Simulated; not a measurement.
Records of electronic-structure calculations.

```cif
data_znre
_symmetry_space_group_name_H-M 'P 1'
_symmetry_Int_Tables_number 1
_cell_length_a 2.7608
_cell_length_b 2.7608
_cell_length_c 64.3343
_cell_angle_alpha 90.000
_cell_angle_beta 90.000
_cell_angle_gamma 120.000
_cell_volume 424.66
loop_
_atom_site_label
_atom_site_type_symbol
_atom_site_fract_x
_atom_site_fract_y
_atom_site_fract_z
_atom_site_occupancy
Re1 Re 0.33333 0.66667 0.10881 1
Re2 Re 0.66667 0.33333 0.14346 1
Re3 Re 0.33333 0.66667 0.17810 1
Re4 Re 0.66667 0.33333 0.21275 1
Re5 Re 0.33333 0.66667 0.24740 1
Re6 Re 0.66667 0.33333 0.28205 1
Re7 Re 0.33333 0.66667 0.31670 1
Re8 Re 0.66667 0.33333 0.35135 1
Re9 Re 0.33333 0.66667 0.38600 1
Re10 Re 0.66667 0.33333 0.42064 1
Re11 Re 0.33333 0.66667 0.45529 1
Zn12 Zn 0.33333 0.66667 0.53301 1
Zn13 Zn 0.66667 0.33333 0.56883 1
Zn14 Zn 0.33333 0.66667 0.60465 1
Zn15 Zn 0.66667 0.33333 0.64047 1
Zn16 Zn 0.33333 0.66667 0.67628 1
Zn17 Zn 0.66667 0.33333 0.71210 1
Zn18 Zn 0.33333 0.66667 0.74792 1
Zn19 Zn 0.66667 0.33333 0.78374 1
Zn20 Zn 0.33333 0.66667 0.81956 1
Zn21 Zn 0.66667 0.33333 0.85538 1
Zn22 Zn 0.33333 0.66667 0.89119 1
_calc_subject 'Re(0001) / 5.0 Å vacuum / Zn(0001) under bias'
_calc_method 'plane-wave DFT, PBE, PAW files; density and current solved under bias between two reservoirs (Landauer), atoms on ideal sites; PAW set soft_1 (and 1 further level or step)'
_calc_program 'unnamed code'
_calc_settings_of_one_run 'cutoff 420 eV, 8×8×1 k-mesh, Fermi-Dirac occupations, smearing width 0.1 eV, left face Re(0001), right face Zn(0001), gap 5 A, plane to plane, PAW set soft 1'
_calc_cost '1 run, 14 min in all on 4 threads of Arm Neoverse V1, shared host (the runs of this entry)'
_calc_notes 'The program’s warnings: xc potential rough in thin density. Spin-orbit coupling is left out, which matters for Re.'
_calc_conductance_at_0_v '2.7e13 S/m²'
_calc_current_density_at_minus_1_v '-3.71e13 A/m²'
_calc_current_density_at_minus_0p5_v '-2.25e13 A/m²'
_calc_current_density_at_0p5_v '2.63e13 A/m²'
_calc_current_density_at_1_v '6.44e13 A/m²'
_calc_voltage_drop_at_1_v '0.940 V'
```

[Logs are printed without paths, hosts, clocks, repeated set-up lines and the standing remarks that a program may print on its own settings, such as how far it seeks lower states.]

[Hosts, paths, dates, database ids (printed as entryN), source tags and the programs' standing remarks are cut or masked in the printed files.]
